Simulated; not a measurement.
Computed results, one entry a study.

## Simulated STM of Cu(111)-(2x2)-Na surface alloy

The cell holds 16 atoms: 15 Cu and 1 Na. Its edges and angles: a = 5.105 Å, b = 5.105 Å, c = 24.097 Å, α = 90.0°, β = 90.0°, γ = 60.0°. Vacuum lies along c.

* method: plane-wave DFT, LDA, built-in PAW; Tersoff-Hamann images (and 4 further levels or steps)
* program: unnamed code
* settings of one run: cutoff 420 eV, 12×12×1 k-mesh, Fermi-Dirac occupations, smearing width 0.05 eV, surface Cu(111)-(2x2)-Na surface alloy, biases (-0.05, -0.4, -1.2, 0.05, 0.4, 1.2) V, heights (3, 4.5) Å, PAW set soft 2
* cost: 6 runs, 12 min in all on 4 threads of Arm Neoverse V2, shared host (the runs of this entry)
* notes: The program’s warnings: xc potential rough in thin density. Windows of 0.1 eV or less hold few states of the mesh, so their images are sensitive to sampling. The in-plane cell was held at the value typed in, not relaxed.
* work function: 3.05 eV
* filled states, sample bias -0.05 V, setpoint the mean density at 3 Å: corrugation 0.24 Å, highest over Na
* filled states, sample bias -0.05 V, setpoint the mean density at 4.5 Å: corrugation 0.093 Å, highest over Na
* filled states, sample bias -0.4 V, setpoint the mean density at 3 Å: corrugation 0.070 Å, highest over Na
* filled states, sample bias -0.4 V, setpoint the mean density at 4.5 Å: corrugation 0.022 Å, highest over Na
* filled states, sample bias -1.2 V, setpoint the mean density at 3 Å: corrugation 0.076 Å, highest over Na
* filled states, sample bias -1.2 V, setpoint the mean density at 4.5 Å: corrugation 0.027 Å, highest over Na
* empty states, sample bias +0.4 V, setpoint the mean density at 3 Å: corrugation 0.15 Å, highest over Na
* empty states, sample bias +0.4 V, setpoint the mean density at 4.5 Å: corrugation 0.063 Å, highest over Na
* empty states, sample bias +1.2 V, setpoint the mean density at 3 Å: corrugation 0.13 Å, highest over Na
* empty states, sample bias +1.2 V, setpoint the mean density at 4.5 Å: corrugation 0.054 Å, highest over Na

The bright spots lie over Na in the filled states and over Na in the empty states, with corrugations from 0.022 to 0.24 Å. Between 3 and 5 Å the density falls as exp(−2κz) with κ from 0.82 to 0.96 Å⁻¹, so the current drops by a factor of 5.2 to 6.8 per ångström.

[Hosts, paths, dates, database ids (printed as entryN), source tags and the programs' standing remarks are cut or masked in the printed files.]
